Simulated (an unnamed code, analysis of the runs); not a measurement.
# From contact to tunnelling in a linear Cs chain, part 3 of 4

How fast does the current decay across a gap in a linear Cs chain?

unnamed code; DFT PBE, plane waves, PAW; relaxation of a chain's period (the session's first sound run).

So far, conductance of the junction (G₀): step 4 (the open system, stretch of the bond -0.2 Å, k-mesh 1×1×3) 0.998; step 5 (stretch of the bond 0.3 Å) 0.995.

## Step 6: Landauer integrals

This step: Landauer integrals over the computed T(E), interpolated linearly between its energies (analysis of the runs above).

Conductance and thermopower are moments of T(E) over the thermal window; sliding the window along E stands for a gate that leaves T(E) rigid.

This step gave:

```
conductance at 300 K, interpolated from T(E) : 0.9945 G₀
thermopower at 300 K                         : -0.05414 μV/K
Lorenz number over L0                        : 0.9990
```

T(E) held rigid; rough near sharp steps of T(E). Conductance at 300 K against shift of the leads' level:

```
shift of the leads' level (eV)  conductance at 300 K (G₀)
                        -0.650                     0.0297
                        -0.600                      0.158
                        -0.550                      0.486
                        -0.450                      0.922
                        -0.400                      0.960
                        -0.350                      0.974
                        -0.300                      0.982
                        -0.200                      0.989
                        -0.150                      0.991
                        -0.100                      0.993
                        -0.050                      0.994
                         0.050                      0.995
                         0.100                      0.995
                         0.150                      0.995
                         0.200                      0.995
                         0.300                      0.996
                         0.350                      0.996
                         0.400                      0.997
                         0.450                      0.997
                         0.550                      0.998
                         0.600                      0.998
                         0.650                      0.998
                         0.700                      0.999
                         0.800                      0.999
                         0.850                      0.999
                         0.900                      0.999
                         0.950                      0.999
                         1.050                      1.000
                         1.100                       1.01
                         1.150                       1.07
                         1.200                       1.28
                         1.300                       1.31
                         1.350                       1.54
                         1.400                       1.90
                         1.450                       2.22
                         1.550                       2.85
                         1.600                       2.94
                         1.650                       3.06
```

T(E) held rigid; rough near sharp steps of T(E). The thermopower at 300 K by shift of the leads' level:

```csv
shift of the leads' level (eV),thermopower at 300 K (μV/K)
-0.650,-352
-0.550,-102
-0.500,-38.6
-0.400,-4.17
-0.350,-1.72
-0.250,-0.562
-0.150,-0.282
-0.100,-0.190
0.000,-0.0541
0.050,-0.0203
0.150,-0.0212
0.200,-0.0411
0.300,-0.0718
0.400,-0.0670
0.450,-0.0571
0.550,-0.0391
0.600,-0.0332
0.700,-0.0247
0.800,-0.0141
0.850,-0.00620
0.950,-0.00623
1.000,-0.120
1.100,-4.54
1.150,-17.1
1.250,0.531
1.350,-32.0
1.400,-24.4
1.500,-18.0
1.550,-7.89
1.650,-10.1
```

The two levels move by half the bias each and T(E) is held rigid. The current from the zero-bias T(E) by bias:

```csv
bias (V),current from the zero-bias T(E) (μA)
0.000,0
0.100,7.71
0.200,15.4
0.300,23.1
0.400,30.8
0.500,38.5
0.600,46.1
0.700,53.8
0.800,61.4
0.900,68.9
1.000,76.2
1.100,82.6
1.200,87.6
1.300,91.8
1.400,95.7
1.500,99.6
1.600,103
1.700,107
1.800,111
1.900,115
2.000,119
```

By hand, Mott's formula: S = −(π²k²T/3e) d ln T/dE, and π²k²T/3e = 7.33 μV/K × eV at 300 K. The computed T is 0.994 at -0.075 eV and 0.995 at +0.065 eV, so d ln T/dE ≈ 0.00699 per eV and S ≈ -0.0512 μV/K, against -0.0541 from the integrals.

The thermopower is -0.0541 μV/K. The Lorenz ratio is 1.00, where the Wiedemann-Franz law gives 1. Moving the level by up to 0.1 eV either way gives -0.19 to -0.011 μV/K.

## Step 7: Transmission, stretch of the bond 0.7 Å, k-mesh 1×1×2

This step: DFT PBE, plane waves, PAW; transmission of a junction in a chain (unnamed code).

The bond is now opened by 0.7 Å, the other bonds kept.

The cell differs from the one that the last finished run ended in (c 59.878 → 60.278 Å).

input.yaml reads:

```yaml
crystal:
  lattice:
    - [12.0, 0.0, 0.0]
    - [0.0, 12.0, 0.0]
    - [0.0, 0.0, 60.2782313029]
  atoms:
    - { symbol: Cs, position: [0.5, 0.5, 0.0] }
    - { symbol: Cs, position: [0.5, 0.5, 0.082365599] }
    - { symbol: Cs, position: [0.5, 0.5, 0.164731197] }
    - { symbol: Cs, position: [0.5, 0.5, 0.247096796] }
    - { symbol: Cs, position: [0.5, 0.5, 0.329462395] }
    - { symbol: Cs, position: [0.5, 0.5, 0.411827993] }
    - { symbol: Cs, position: [0.5, 0.5, 0.505806408] }
    - { symbol: Cs, position: [0.5, 0.5, 0.588172007] }
    - { symbol: Cs, position: [0.5, 0.5, 0.670537605] }
    - { symbol: Cs, position: [0.5, 0.5, 0.752903204] }
    - { symbol: Cs, position: [0.5, 0.5, 0.835268803] }
    - { symbol: Cs, position: [0.5, 0.5, 0.917634401] }
kpoints:
  mp_grid: { grid: [1, 1, 2] }
scf:
  occupations: { method: fermi_dirac, width: 0.05 }
hamiltonian:
  xc: pbe
output:
  transmission:
    e_range: [-2, 2]
    de: 0.035
    kmesh: [1, 1]
    reduced_basis: true
    leads: [[11, 0]]
  dos: { projected: true, e_range: [-4, 3] }
  write_potential: true
  write_density: true
  volumetric_format: npy
```

Launch:

```bash
$ dft run input.yaml --threads 8 --pin off --max-ram 16384MiB --backend cpu --events-out ev --progress --plain --runs-dir out
```

Numbers of over 12 decimals in the logs are rounded to 6 here.

The program printed:

```text
[...]
Crystal: 12 atoms, lattice volume = 8680.065 Å³
Basis set: ecut = 420 eV, 169593 PW (Γ)
Bands: 66, of which v1, the nominal top of the filled ones, is band 54 counted from 1 (53 counted from 0)
Symmetry: 16 space group operations
[...]
k-points: 2
[...]
basis      : 1265 plane waves across, 76 finite elements along
  points     : 1, standing for a mesh of 1 x 1
[...]
filled         : 1.4 meV over the level at which it is neutral
    channels       : 1.000000e0 a spin
[...]
junction   : crystal 0 to crystal 0, -2.48 to 52.83 Å
    transmission   : 9.663138e-1 a spin
[...]
conductance    : 5.1955e13 S/m² at 300 K (5.1953e13 on every other energy)
[...]
resistance     : 6.6238e-4 Ω µm² beyond half of each lead's own
[key lines of the parts left out:]
SCF converged after 7 iterations
Free energy (F): -68044.758881 eV
Fermi energy:    -1.391889 eV
```

Run time: 5 min. Hardware: 8 threads of Arm Neoverse V2, shared host; peak memory 8.3 GiB.

The transmission, one spin by energy, zero at the Fermi level:

| energy (eV) | transmission, one spin |
| --- | --- |
| -2.00 | 0 |
| -1.90 | 0 |
| -1.79 | 0 |
| -1.69 | 0 |
| -1.58 | 0 |
| -1.48 | 0 |
| -1.37 | 0 |
| -1.23 | 0 |
| -1.12 | 0 |
| -1.02 | 0 |
| -0.92 | 0 |
| -0.81 | 0 |
| -0.70 | 0 |
| -0.60 | 0 |
| -0.49 | 0.625 |
| -0.39 | 0.836 |
| -0.28 | 0.908 |
| -0.18 | 0.943 |
| -0.07 | 0.962 |
| -0.01 | 0.966 |
| 0.07 | 0.967 |
| 0.17 | 0.967 |
| 0.28 | 0.971 |
| 0.38 | 0.978 |
| 0.48 | 0.984 |
| 0.59 | 0.987 |
| 0.69 | 0.990 |
| 0.80 | 0.992 |
| 0.91 | 0.993 |
| 1.01 | 0.992 |
| 1.11 | 0.981 |
| 1.22 | 0.996 |
| 1.25 | 1.31 |
| 1.36 | 1.53 |
| 1.47 | 1.86 |
| 1.57 | 2.66 |
| 1.68 | 2.71 |
| 1.78 | 3.31 |
| 1.89 | 3.02 |
| 1.99 | 1.68 |

The conductance is 0.966 G₀, with 1 channel a spin open in the lead. The conductance is 0.97 times that of the last run that gave one. The lead's Hamiltonian steps by 0.5 meV, which the program lets pass, though it counts in the error estimate.

## Step 8: Transmission between the leads, stretch of the bond 1.2 Å, k-mesh 1×1×2

The bond is now opened by 1.2 Å, the other bonds kept.

The cell differs from the one that the last finished run ended in (c 60.278 → 60.778 Å).

input.yaml, the sections that differ from step 7:

```yaml
crystal:
  lattice:
    - [12.0, 0.0, 0.0]
    - [0.0, 12.0, 0.0]
    - [0.0, 0.0, 60.7782313029]
  atoms:
    - { symbol: Cs, position: [0.5, 0.5, 0.0] }
    - { symbol: Cs, position: [0.5, 0.5, 0.081688007] }
    - { symbol: Cs, position: [0.5, 0.5, 0.163376015] }
    - { symbol: Cs, position: [0.5, 0.5, 0.245064022] }
    - { symbol: Cs, position: [0.5, 0.5, 0.32675203] }
    - { symbol: Cs, position: [0.5, 0.5, 0.408440037] }
    - { symbol: Cs, position: [0.5, 0.5, 0.509871956] }
    - { symbol: Cs, position: [0.5, 0.5, 0.591559963] }
    - { symbol: Cs, position: [0.5, 0.5, 0.67324797] }
    - { symbol: Cs, position: [0.5, 0.5, 0.754935978] }
    - { symbol: Cs, position: [0.5, 0.5, 0.836623985] }
    - { symbol: Cs, position: [0.5, 0.5, 0.918311993] }
# kpoints, scf, hamiltonian, output: as in step 7
```

The program printed:

```text
[...]
Crystal: 12 atoms, lattice volume = 8752.065 Å³
Basis set: ecut = 420 eV, 171003 PW (Γ)
Bands: 66, of which v1, the nominal top of the filled ones, is band 54 counted from 1 (53 counted from 0)
Symmetry: 16 space group operations
[...]
k-points: 2
[...]
basis      : 1265 plane waves across, 76 finite elements along
  points     : 1, standing for a mesh of 1 x 1
[...]
filled         : 1.4 meV over the level at which it is neutral
    channels       : 1.000000e0 a spin
[...]
junction   : crystal 0 to crystal 0, -2.48 to 53.33 Å
    transmission   : 8.889216e-1 a spin
[...]
conductance    : 4.7709e13 S/m² at 300 K (4.7701e13 on every other energy)
[...]
resistance     : 2.3756e-3 Ω µm² beyond half of each lead's own
[key lines of the parts left out:]
SCF converged after 8 iterations
Free energy (F): -68044.712866 eV
Fermi energy:    -1.397945 eV
```

The job ended after 5.5 min (8 threads; peak memory 8.5 GiB).

The conductance is 0.887 G₀, with 1 channel a spin open in the lead. The conductance is 0.92 times that of the last run that gave one. The lead's Hamiltonian steps by 0.9 meV, which the program lets pass, though it counts in the error estimate.

## Step 9: Transmission between the leads, stretch of the bond 1.8 Å, k-mesh 1×1×2

The bond is now opened by 1.8 Å, the other bonds kept.

The cell differs from the one that the last finished run ended in (c 60.778 → 61.378 Å).

input.yaml reads:

```yaml
crystal:
  lattice:
    - [12.0, 0.0, 0.0]
    - [0.0, 12.0, 0.0]
    - [0.0, 0.0, 61.3782313029]
  atoms:
    - { symbol: Cs, position: [0.5, 0.5, 0.0] }
    - { symbol: Cs, position: [0.5, 0.5, 0.08088947] }
    - { symbol: Cs, position: [0.5, 0.5, 0.16177894] }
    - { symbol: Cs, position: [0.5, 0.5, 0.24266841] }
    - { symbol: Cs, position: [0.5, 0.5, 0.323557881] }
    - { symbol: Cs, position: [0.5, 0.5, 0.404447351] }
    - { symbol: Cs, position: [0.5, 0.5, 0.514663179] }
    - { symbol: Cs, position: [0.5, 0.5, 0.595552649] }
    - { symbol: Cs, position: [0.5, 0.5, 0.676442119] }
    - { symbol: Cs, position: [0.5, 0.5, 0.75733159] }
    - { symbol: Cs, position: [0.5, 0.5, 0.83822106] }
    - { symbol: Cs, position: [0.5, 0.5, 0.91911053] }
kpoints:
  mp_grid: { grid: [1, 1, 2] }
scf:
  occupations: { method: fermi_dirac, width: 0.05 }
hamiltonian:
  xc: pbe
output:
  transmission:
    e_range: [-2, 2]
    de: 0.035
    kmesh: [1, 1]
    reduced_basis: true
    leads: [[11, 0]]
  dos: { projected: true, e_range: [-4, 3] }
  write_potential: true
  write_density: true
  volumetric_format: npy
  elf: true
```

The program printed:

```text
[...]
Crystal: 12 atoms, lattice volume = 8838.465 Å³
Basis set: ecut = 420 eV, 172677 PW (Γ)
Bands: 66, of which v1, the nominal top of the filled ones, is band 54 counted from 1 (53 counted from 0)
Symmetry: 16 space group operations
[...]
k-points: 2
[...]
basis      : 1265 plane waves across, 77 finite elements along
  points     : 1, standing for a mesh of 1 x 1
[...]
filled         : 1.4 meV over the level at which it is neutral
    channels       : 1.000000e0 a spin
[...]
junction   : crystal 0 to crystal 0, -2.48 to 53.93 Å
    transmission   : 7.351349e-1 a spin
[...]
conductance    : 3.9316e13 S/m² at 300 K (3.9301e13 on every other energy)
[...]
resistance     : 6.8501e-3 Ω µm² beyond half of each lead's own
[key lines of the parts left out:]
SCF converged after 9 iterations
Free energy (F): -68044.660294 eV
Fermi energy:    -1.403348 eV
```

Run time: 5.6 min. Hardware: 8 threads; peak memory 8.6 GiB; 14 min of CPU time.

Table of transmission, one spin by energy, zero at the Fermi level:

```
energy (eV)  transmission, one spin
     -2.000                       0
     -1.790                       0
     -1.615                       0
     -1.405                       0
     -1.195                       0
     -0.985                       0
     -0.810                       0
     -0.600                       0
     -0.390                   0.339
     -0.215                   0.581
     -0.005                   0.735
      0.205                   0.735
      0.415                   0.815
      0.590                   0.869
      0.800                   0.916
      0.940                   0.927
      1.010                   0.921
      1.185                   0.601
      1.290                   0.715
      1.395                    1.08
      1.605                    1.95
      1.745                    1.96
      1.815                    1.82
```

The conductance is 0.731 G₀, with 1 channel a spin open in the lead. The conductance is 0.82 times that of the last run that gave one. The lead's Hamiltonian steps by 1.4 meV, which the program lets pass, though it counts in the error estimate.

## Step 10: Landauer integrals, box 12 × 12 × 61.4 Å

This step: Landauer integrals over the computed T(E), interpolated linearly between its energies (analysis of the runs above).

This step gave:

| Quantity | Value |
| --- | --- |
| conductance at 300 K, interpolated from T(E) | 0.7302 G₀ |
| thermopower at 300 K | -1.731 μV/K |
| Lorenz number over L0 | 0.9801 |

T(E) held rigid; rough near sharp steps of T(E). The conductance at 300 K by shift of the leads' level:

shift of the leads' level (eV), log10 conductance at 300 K (G₀) and a bar from the least value:
```
   -0.600       -1.9 
   -0.500       -0.9 ##############
   -0.400       -0.5 ###################
   -0.300       -0.3 ######################
   -0.150       -0.2 #######################
   -0.050       -0.1 ########################
    0.050       -0.1 ########################
    0.150       -0.1 ########################
    0.250       -0.1 ########################
    0.350       -0.1 #########################
    0.450       -0.1 #########################
    0.600       -0.1 #########################
    0.700        0.0 #########################
    0.800        0.0 ##########################
    0.900        0.0 ##########################
    1.000        0.0 ##########################
    1.100       -0.1 #########################
    1.200       -0.2 #######################
    1.350       -0.2 ########################
    1.450        0.1 ############################
    1.550        0.3 ##############################
    1.650        0.3 ##############################
```

T(E) held rigid; rough near sharp steps of T(E). Thermopower at 300 K against shift of the leads' level:

```csv
shift of the leads' level (eV),thermopower at 300 K (μV/K)
-0.600,-285
-0.500,-94.9
-0.400,-40.0
-0.300,-21.2
-0.150,-10.5
-0.050,-4.30
0.050,-0.192
0.150,-0.563
0.250,-2.89
0.350,-3.76
0.450,-3.14
0.600,-2.19
0.700,-1.80
0.800,-1.19
0.900,-0.260
1.000,1.96
1.100,13.1
1.200,38.3
1.350,-66.5
1.450,-29.6
1.550,-14.4
1.650,-0.768
```

The two levels move by half the bias each and T(E) is held rigid. Current from the zero-bias T(E) against bias:

| bias (V) | current from the zero-bias T(E) (μA) |
| --- | --- |
| 0.000 | 0 |
| 0.100 | 5.64 |
| 0.200 | 11.2 |
| 0.300 | 16.6 |
| 0.400 | 21.9 |
| 0.500 | 27.0 |
| 0.600 | 31.9 |
| 0.700 | 36.6 |
| 0.800 | 41.1 |
| 0.900 | 45.3 |
| 1.000 | 49.2 |
| 1.100 | 52.9 |
| 1.200 | 56.3 |
| 1.300 | 59.8 |
| 1.400 | 63.2 |
| 1.500 | 66.7 |
| 1.600 | 70.2 |
| 1.700 | 73.8 |
| 1.800 | 77.4 |
| 1.900 | 80.9 |
| 2.000 | 84.5 |

The thermopower is -1.73 μV/K. The Lorenz ratio is 0.98, where the Wiedemann-Franz law gives 1. Moving the level by up to 0.1 eV either way gives -7.4 to 0.13 μV/K.

## Step 11: The open system, stretch of the bond 2.5 Å, k-mesh 1×1×2

This step: DFT PBE, plane waves, PAW; transmission of a junction in a chain (unnamed code).

The bond is now opened by 2.5 Å, the other bonds kept.

The cell differs from the one that the last finished run ended in (c 61.378 → 62.078 Å).

input.yaml reads:

```yaml
crystal:
  lattice:
    - [12.0, 0.0, 0.0]
    - [0.0, 12.0, 0.0]
    - [0.0, 0.0, 62.0782313029]
  atoms:
    - { symbol: Cs, position: [0.5, 0.5, 0.0] }
    - { symbol: Cs, position: [0.5, 0.5, 0.079977353] }
    - { symbol: Cs, position: [0.5, 0.5, 0.159954706] }
    - { symbol: Cs, position: [0.5, 0.5, 0.239932059] }
    - { symbol: Cs, position: [0.5, 0.5, 0.319909411] }
    - { symbol: Cs, position: [0.5, 0.5, 0.399886764] }
    - { symbol: Cs, position: [0.5, 0.5, 0.520135883] }
    - { symbol: Cs, position: [0.5, 0.5, 0.600113236] }
    - { symbol: Cs, position: [0.5, 0.5, 0.680090589] }
    - { symbol: Cs, position: [0.5, 0.5, 0.760067941] }
    - { symbol: Cs, position: [0.5, 0.5, 0.840045294] }
    - { symbol: Cs, position: [0.5, 0.5, 0.920022647] }
kpoints:
  mp_grid: { grid: [1, 1, 2] }
scf:
  occupations: { method: fermi_dirac, width: 0.05 }
hamiltonian:
  xc: pbe
output:
  transmission:
    e_range: [-2, 2]
    de: 0.035
    kmesh: [1, 1]
    reduced_basis: true
    leads: [[11, 0]]
  dos: { projected: true, e_range: [-4, 3] }
  write_potential: true
  write_density: true
  volumetric_format: npy
```

The program printed:

```text
[...]
Crystal: 12 atoms, lattice volume = 8939.265 Å³
Basis set: ecut = 420 eV, 174551 PW (Γ)
Bands: 66, of which v1, the nominal top of the filled ones, is band 54 counted from 1 (53 counted from 0)
Symmetry: 16 space group operations
[...]
k-points: 2
[...]
basis      : 1265 plane waves across, 78 finite elements along
  points     : 1, standing for a mesh of 1 x 1
[...]
filled         : 1.6 meV over the level at which it is neutral
    channels       : 1.000000e0 a spin
[...]
junction   : crystal 0 to crystal 0, -2.48 to 54.63 Å
    transmission   : 5.045273e-1 a spin
[...]
conductance    : 2.6846e13 S/m² at 300 K (2.6826e13 on every other energy)
[...]
resistance     : 1.8664e-2 Ω µm² beyond half of each lead's own
[key lines of the parts left out:]
SCF converged after 9 iterations
Free energy (F): -68044.613935 eV
Fermi energy:    -1.407607 eV
```

Elapsed: 5.6 min, on 8 threads; peak memory 8.6 GiB.

The conductance is 0.499 G₀, with 1 channel a spin open in the lead. The conductance is 0.68 times that of the last run that gave one. The lead's Hamiltonian steps by 1.8 meV, which the program lets pass, though it counts in the error estimate.

(Continued in part 4 of 4.)

[Logs are printed without paths, hosts, clocks, repeated set-up lines and the standing remarks that a program may print on its own settings, such as how far it seeks lower states.]

[Hosts, paths, dates, database ids (printed as entryN), source tags and the programs' standing remarks are cut or masked in the printed files.]
